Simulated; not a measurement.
# From PBE to G0W0: PtS2/PtS2 (1T bilayer)

How far does one-shot GW move the PBE gap of PtS2/PtS2 (1T bilayer)?

Calculated with an electronic-structure code; PBE, then G0W0 on it, plane waves, PAW.

Report form: the programs' logs are mostly left out.

## 1. The starting structure

The cell holds 6 atoms: 2 Pt and 4 S. Cell: a = 3.570 Å, b = 3.570 Å, c = 43.100 Å, α = 90.0°, β = 90.0°, γ = 120.0°. Regions: layer 1 (PtS2), 3 atoms (1 Pt and 2 S); layer 2 (PtS2), 3 atoms (1 Pt and 2 S). Vacuum lies along c.

The start is a generated structure, not a measured one. At the settings of the band run the largest force is still 0.08 eV/Å. Spin-orbit coupling is left out unless a step names it. The Coulomb interaction is cut off across the vacuum.

## 2. Relaxation

The structure is relaxed first.

This step: DFT, PBE-D3(BJ), plane waves, PAW; PAW set soft_1.

Input file input.yaml:

```yaml
crystal:
  lattice:
    - [3.57, 0.0, 0.0]
    - [-1.785, 3.0917106915, 0.0]
    - [0.0, 0.0, 43.1]
  atoms:
    - { symbol: Pt, position: [0.0, 0.0, 0.4364269142] }
    - { symbol: S, position: [0.3333333333, 0.6666666667, 0.4651972158] }
    - { symbol: S, position: [0.6666666667, 0.3333333333, 0.4076566125] }
    - { symbol: Pt, position: [0.6666666667, 0.3333333333, 0.5635730858] }
    - { symbol: S, position: [0.0, 0.0, 0.5923433875] }
    - { symbol: S, position: [0.3333333333, 0.6666666667, 0.5348027842] }
  periodic: [true, true, false]
kpoints:
  mp_grid: { grid: [9, 9, 1] }
hamiltonian:
  xc: pbe
  dispersion: d3bj
  pseudopotentials: { kind: paw, paw: { folder: soft_1 } }
scf:
  occupations: { method: fermi_dirac, width: 0.02 }
relax:
  f_tol: 0.01
  max_steps: 100
  cell: {}
```

Command:

```console
$ dft run input.yaml --threads 4 --pin off --max-ram 17510MiB --backend cpu --events-out ev --progress --plain --runs-dir out
```

The job ended after 19 s (4 threads of Arm Neoverse V2, shared host; peak memory 0.83 GiB).

Step by step:

```tsv
step	energy less that of the first step (eV)	largest force component (eV/Å)	volume (Å³)
1	0.0000	0.5750	475.71
2	-0.0856	0.1702	473.75
3	-0.0950	0.0956	472.35
4	-0.0982	0.0215	470.63
5	-0.0995	0.0023	468.22
6*	-0.0990	0.0022	468.22
```

Relaxation steps marked * repeat the geometry before them on a plane-wave basis chosen anew for their cell, so energy and pressure can jump there.

The run keeps the 12 symmetry operations that it works with, so distortions that break them were not tested.

```tsv
cell as run	before	after	change
a (Å)	3.570	3.542	-0.8 %
b (Å)	3.570	3.542	-0.8 %
```

The atoms that moved most (Å, along periodic axes as changes of fractional coordinates times the final cell, across vacuum about the mean position):

```tsv
atom	dx	dy	dz	length
S5	0.000	0.000	0.245	0.245
S3	0.000	0.000	-0.245	0.245
S6	0.000	0.000	0.245	0.245
S2	0.000	0.000	-0.245	0.245
Pt1	0.000	0.000	-0.243	0.243
Pt4	0.000	0.000	0.243	0.243
```

Final coordinates:

```cif
data_structure
_symmetry_space_group_name_H-M 'P 1'
_symmetry_Int_Tables_number 1
_cell_length_a 3.5418
_cell_length_b 3.5418
_cell_length_c 43.1000
_cell_angle_alpha 90.000
_cell_angle_beta 90.000
_cell_angle_gamma 120.000
_cell_volume 468.22
loop_
_atom_site_label
_atom_site_type_symbol
_atom_site_fract_x
_atom_site_fract_y
_atom_site_fract_z
_atom_site_occupancy
Pt1 Pt 0.00000 0.00000 0.43078 1
S2 S 0.33333 0.66667 0.45952 1
S3 S 0.66667 0.33333 0.40197 1
Pt4 Pt 0.66667 0.33333 0.56922 1
S5 S 0.00000 0.00000 0.59803 1
S6 S 0.33333 0.66667 0.54048 1
```

## 3. Bands along the symmetry lines

Levels along a band path and on the mesh show where this functional puts the band edges.

This step: DFT, PBE, plane waves, PAW; PAW set soft_1.

The cell differs from the one that the last finished run ended in (c 43.100 → 40.100 Å).

Input file input.yaml:

```yaml
crystal:
  lattice:
    - [3.5417747364, 0.0, 0.0]
    - [-1.7708873682, 3.0672668962, 0.0]
    - [0.0, 0.0, 40.1]
  atoms:
    - { symbol: Pt, position: [0.0, 0.0, 0.4256054526] }
    - { symbol: S, position: [0.3333333333, 0.6666666667, 0.4564877211] }
    - { symbol: S, position: [0.6666666667, 0.3333333333, 0.3946375626] }
    - { symbol: Pt, position: [0.6666666667, 0.3333333333, 0.5743945474] }
    - { symbol: S, position: [0.0, 0.0, 0.6053624374] }
    - { symbol: S, position: [0.3333333333, 0.6666666667, 0.5435122789] }
  periodic: [true, true, false]
kpoints:
  mp_grid: { grid: [6, 6, 1] }
  band_path:
    path:
      - [0, 0, 0]
      - [0.5, 0, 0]
      - [0.3333333333333, 0.3333333333333, 0]
      - [0, 0, 0]
    npoints: 10
hamiltonian:
  xc: pbe
  pseudopotentials: { kind: paw, paw: { folder: soft_1 } }
scf:
  occupations: { method: fermi_dirac, width: 0.02 }
  n_extra_bands: 6
output:
  eigenvalues: true
  forces: true
  stress: true
  write_density: true
  write_potential: true
  elf: true
  volumetric_format: npy
```

Run time: 5.6 s. Hardware: 4 threads; peak memory 0.78 GiB; 22 s of CPU time.

Numbers from this step:

| Item | Value |
| --- | --- |
| filled bands | 30 |
| gap | 1.340 eV |
| valence top at | k = (0.100, 0.100, 0.000) |
| conduction bottom at | k = (0.250, 0.000, 0.000) |
| least direct gap | 1.493 eV |
| cell height | 40.1 Å |
| thickness between outer atoms | 8.450 Å |
| ionisation potential (top face) | 6.023 eV |
| electron affinity (top face) | 4.683 eV |

Over mesh and path the gap is 1.340 eV, from k = (0.100, 0.100, 0.000) to k = (0.250, 0.000, 0.000). The least direct gap found is 1.493 eV, at k = (0.200, 0.000, 0.000). On the 6×6×1 mesh alone the same run gives 1.676 eV, so that mesh misses an edge of PBE: 1.676 − 1.340 = +0.336 eV.

The electronic bands at the labelled points (eV, zero at the top of the highest nominally filled band):

```tsv
point	band 27	band 28	band 29	band 30	band 31	band 32	band 33	band 34
Γ	-0.61	-0.56	-0.56	-0.51	2.87	2.87	2.95	2.95
halfway	-0.69	-0.68	-0.61	-0.21	1.34	1.68	2.43	2.52
M	-2.11	-1.98	-1.87	-1.56	2.45	2.63	2.67	2.74
halfway	-1.60	-1.32	-1.13	-0.97	1.90	2.05	2.27	2.43
K	-1.23	-1.03	-1.03	-0.83	1.73	1.83	1.83	1.98
halfway	-0.94	-0.71	-0.44	-0.13	1.67	1.75	1.87	2.05
Γ	-0.61	-0.56	-0.56	-0.51	2.87	2.87	2.95	2.95
```

Valence density in the ca plane at fractional y = 0.000, with atoms of Pt and S within 0.2 Å of it. It is the smooth field of the valence electrons, not physical close to the nuclei.

Values in units of 1e0 e/Å³, 5 rows by 16 columns, each cell a mean:
```
0.0 0.0 0.0 0.0 0.0 0.0 0.0 0.3 5.2 2.7 0.1 0.0 0.0 0.1 0.2 0.8
0.0 0.0 0.0 0.0 0.0 0.0 0.1 0.3 0.6 0.5 0.2 0.0 0.1 0.3 0.4 0.4
0.0 0.0 0.0 0.0 0.0 0.0 0.1 0.3 0.3 0.3 0.3 0.0 0.1 0.5 0.7 0.4
0.0 0.0 0.0 0.0 0.0 0.0 0.0 0.3 1.2 0.7 0.2 0.0 0.0 0.2 0.3 0.5
0.0 0.0 0.0 0.0 0.0 0.0 0.0 0.4 7.0 3.6 0.1 0.0 0.0 0.0 0.2 0.8
```
Columns run along c (16.0 Å, from fractional 0.21 to 0.61 of the cell), rows up along a (3.5 Å). Atoms in or near the plane, at fractional coordinates: Pt at (0.43, 0.00), S at (0.61, 0.00).

Electrostatic potential energy in the ca plane at fractional y = 0.000, with atoms of Pt and S within 0.2 Å of it. With pseudopotentials it is smooth inside the atoms' cores, unlike the true potential.

Ten even steps from '0' (-51 eV) to '9' (0 eV), each cell a mean:
```
99999999999999999999960000389999999999999720
99999999999999999999984102789999999999999863
99999999999999999999988777889999999998888888
99999999999999999998888998888999999988877789
99999999999999999998888999888999999988777789
99999999999999999999888888888999999988887888
99999999999999999999987446899999999999998876
99999999999999999999972000589999999999999840
99999999999999999999960000289999999999999611
```
Columns run along c (16.0 Å, from fractional 0.21 to 0.61 of the cell; values clipped at the 3rd and 97th percentile), rows up along a (3.5 Å). Atoms in or near the plane, at fractional coordinates: Pt at (0.43, 0.00), S at (0.61, 0.00).

## 4. The quasiparticle correction

G0W0 replaces the xc potential by a self-energy built once from the orbitals of the start. Levels are corrected in the window of bands that the input names, at points of the mesh.

This step: G0W0 on PBE, plane waves, PAW; PAW set soft_1.

input.yaml, the sections that differ from step 3:

```yaml
kpoints:
  mp_grid: { grid: [6, 6, 1] }
scf:
  occupations: { method: fixed }
  convergence: { dr2_threshold: 1.0e-10 }
gw:
  n_empty_bands: 642
  ecut_chi: 75.0
  qp_bands: [v2, c2]
  qp_kpoints: band_edges
  screening: { model: contour_deformation }
# crystal, hamiltonian: as in step 3
# output: removed
```

Wall time 7.2 min (4 threads); peak memory 4.9 GiB.

This step gave:

| Property | Result |
| --- | --- |
| bands summed | 672 |
| plane waves in the screening matrix | 699 |
| q-points in the mesh | 36 |
| G0W0 gap over the corrected points | 2.480 eV |
| k of the valence top | 0, 0.1667, 0 |
| k of the conduction bottom | 0, 0.1667, 0 |
| starting gap on the mesh | 1.676 eV |
| Z at the valence top | 0.7192 |
| Z at the conduction bottom | 0.7329 |
| least direct G0W0 gap over the corrected points | 2.480 eV |

Over 6 of 7 irreducible mesh points the G0W0 gap is 2.480 eV, direct, at k = (0.000, 0.167, 0.000). The PBE gap of this run on the mesh is 1.676 eV. The two states that bound the G0W0 gap lie that far apart at the start, so the correction of the gap is 2.480 − 1.676 = +0.804 eV.

Labels follow the order of the start: v1 is the top filled band, c1 the lowest empty one; levels that stay degenerate share a row, the window can cut a multiplet, doubted levels are not marked in this list, bands outside the window were not corrected, and the list may be a part of the corrected levels. The levels before and after the correction (eV, zero at the valence-band top of each column):

```tsv
	conduction bottom	valence top
Kohn-Sham	1.68	0.00
G0W0	2.48	0.00
```

```tsv
	level	occupation	energy (eV)
Kohn-Sham	(0 0.167 0) v2	2	-0.400
Kohn-Sham	(0 0.167 0) v1	2	0.000
Kohn-Sham	(0 0.167 0) c1	0	1.676
Kohn-Sham	(0 0.167 0) c2	0	1.847
G0W0	(0 0.167 0) v2	2	-0.462
G0W0	(0 0.167 0) v1	2	0.000
G0W0	(0 0.167 0) c1	0	2.480
G0W0	(0 0.167 0) c2	0	2.683
```

The parts of the quasiparticle energy for the two states that bound the G0W0 gap, in eV on the run's own scale (QP = start + Σx + Σc − Vxc, with Σc at the quasiparticle energy):

```tsv
edge	k	band	start	Σx	Σc	Vxc	Z	QP
valence top	(0.000, 0.167, 0.000)	30	−6.038	−21.359	2.219	−18.897	0.719	−6.281
conduction bottom	(0.000, 0.167, 0.000)	31	−4.363	−16.188	−2.794	−19.543	0.733	−3.801
```

## 5. Spin-orbit coupling

This run has two-component orbitals with spin-orbit coupling.

This step: DFT, PBE with spin-orbit coupling, plane waves, PAW; PAW set soft_1.

input.yaml, as its differences from that of step 4:

```diff
@@ -15,13 +15,23 @@
   mp_grid: { grid: [6, 6, 1] }
+  band_path:
+    path:
+      - [0.0, 0.0, 0.0]
+      - [0.5, 0.0, 0.0]
+      - [0.3333333333, 0.3333333333, 0.0]
+      - [0.1, 0.1, 0.0]
+      - [0.25, 0.0, 0.0]
+      - [0.2, 0.0, 0.0]
+    npoints: 1
 hamiltonian:
   xc: pbe
-  pseudopotentials: { kind: paw, paw: { folder: soft_1 } }
+  pseudopotentials: { kind: paw_fr, paw: { folder: soft_1 } }
 scf:
   occupations: { method: fixed }
-  convergence: { dr2_threshold: 1.0e-10 }
-gw:
-  n_empty_bands: 642
-  ecut_chi: 75.0
-  qp_bands: [v2, c2]
-  qp_kpoints: band_edges
-  screening: { model: contour_deformation }
+  n_extra_bands: 12
+magnetization:
+  noncollinear: true
+  spin_orbit: true
+output:
+  eigenvalues: true
+  forces: true
+  stress: true
```

The job ended after 24 s (4 threads; peak memory 1.9 GiB).

This step gave:

```
gap                             : 1.362 eV
valence top at                  : k = (0.100, 0.100, 0.000)
conduction bottom at            : k = (0.250, 0.000, 0.000)
least direct gap                : 1.495 eV
cell height                     : 40.1 Å
thickness between outer atoms   : 8.450 Å
ionisation potential (top face) : 6.006 eV
electron affinity (top face)    : 4.644 eV
```

Over mesh and listed points the gap is 1.362 eV, from k = (0.100, 0.100, 0.000) to k = (0.250, 0.000, 0.000). The least direct gap found is 1.495 eV, at k = (0.200, 0.000, 0.000). On the 6×6×1 mesh alone the same run gives 1.672 eV, so that mesh misses an edge of PBE+SOC: 1.672 − 1.362 = +0.310 eV. PBE+SOC against PBE: 1.362 − 1.340 = +0.022 eV, with the same mesh, set of files (read in its fully relativistic form for the spin-orbit run) and cutoff, and both edges at the same k points. The spin-orbit run sees mesh and listed points alone, so its gap is an upper bound: the coupling can move an edge off these points, and the change over the zone, its sign included where it is small, is not known.

## 6. Side by side

Each gap is the least one over the points named; times are wall times on shared hosts, not benchmarks. A G0W0 time includes the run's own self-consistent start. Runs with listed points see these and the mesh alone, so an edge that moves elsewhere is missed. Rows marked * are further runs, not shown as steps, whose inputs differ from the G0W0 step on the same start in the columns given; solver thresholds can differ too.

```tsv
level	mesh	files, cutoff	bands summed, screening	points	gap (eV)	valence top	conduction bottom	least direct gap (eV)	time
PBE	6×6×1	soft_1 PAW, 420 eV	-	mesh and path	1.340	(0.100, 0.100, 0.000)	(0.250, 0.000, 0.000)	1.493	5.6 s
PBE+SOC	6×6×1	soft_1 PAW, 420 eV	-	mesh and listed points	1.362	(0.100, 0.100, 0.000)	(0.250, 0.000, 0.000)	1.495	24 s
G0W0@PBE*	6×6×1	soft_1 PAW, 420 eV	289, 41 eV	6 of 7 irreducible mesh points	2.424	(0.000, 0.167, 0.000)	(0.000, 0.167, 0.000)	2.424	71 s
G0W0@PBE	6×6×1	soft_1 PAW, 420 eV	672, 75 eV	6 of 7 irreducible mesh points	2.480	(0.000, 0.167, 0.000)	(0.000, 0.167, 0.000)	2.480	7.2 min
```

## 7. What came out

```
PBE gap over mesh and path                       : 1.340 eV, from k = (0.100, 0.100, 0.000) to k = (0.250, 0.000, 0.000)
G0W0@PBE gap over 6 of 7 irreducible mesh points : 2.480 eV, direct, at k = (0.000, 0.167, 0.000)
PBE+SOC gap over mesh and listed points          : 1.362 eV
GW settings                                      : 6×6×1 mesh, 642 empty bands, screening to 75 eV, PAW set soft_1 files
known limits                                     : finite bands, screening cutoff and k mesh; no spin-orbit coupling in G0W0; no spin polarisation
```

Over 6 of 7 irreducible mesh points the G0W0 gap is 2.480 eV, direct, at k = (0.000, 0.167, 0.000). The PBE gap of this run on the mesh is 1.676 eV. The two states that bound the G0W0 gap lie that far apart at the start, so the correction of the gap is 2.480 − 1.676 = +0.804 eV. The valence state moves by −6.281 − (−6.038) = −0.243 eV and the conduction state by −3.801 − (−4.363) = +0.562 eV, on the run's own scale; with 289 bands the edge states move by +0.058 and +0.807 eV, so the split between the edges depends on the bands and cutoff. Over mesh and path, PBE puts the valence top at k = (0.100, 0.100, 0.000) and conduction bottom at k = (0.250, 0.000, 0.000), where no G0W0 correction was computed. The G0W0 gap over the whole zone is therefore not known from this run; at its settings it can only be equal to or under the 2.480 eV found, and no correction is carried over from another point. For the start itself the gap is 1.340 eV over mesh and path and 1.676 eV on the mesh of the G0W0 run. From 289 bands and 41 eV to 672 bands and 75 eV the gap moves by 2.480 − 2.424 = +0.056 eV; bands and screening cutoff rise together, so their parts are not told apart. Two runs can't test a law of convergence, so the limit is not known. PBE+SOC against PBE: 1.362 − 1.340 = +0.022 eV, with the same mesh, set of files (read in its fully relativistic form for the spin-orbit run) and cutoff, and both edges at the same k points. The spin-orbit run sees mesh and listed points alone, so its gap is an upper bound: the coupling can move an edge off these points, and the change over the zone, its sign included where it is small, is not known. What spin-orbit coupling does to the G0W0 levels was not computed, so no sum with the G0W0 gap is formed. The G0W0 runs are scalar-relativistic. The runs have no spin polarisation, and the cell holds Pt; whether a magnetic state lies lower is not shown here. Where d states form a band edge, one-shot GW is known to depend on its start; the orbital character of the edges was not analysed here. No pair of G0W0 runs that differ in the mesh alone is shown (6×6×1 is a supercell whose nearest images lie 21 Å apart), so the error from the mesh is not known here. G0W0 is shown with one set of atomic data (soft_1 PAW), so the error from the files is not known here.

[Paths, hosts, dates, memory and timing lines, banners, echoed tables and standing remarks are left out of the program output.]

[Logs are printed without paths, hosts, clocks, repeated set-up lines and the standing remarks that a program may print on its own settings, such as how far it seeks lower states.]

[Runs of the session that timed out or met a known fault of the program may be left out.]

[Cells called generated may have been cut or substituted from an entry of the Crystallography Open Database or the Materials Project.]

[Hosts, paths, dates, database ids (printed as entryN), source tags and the programs' standing remarks are cut or masked in the printed files.]
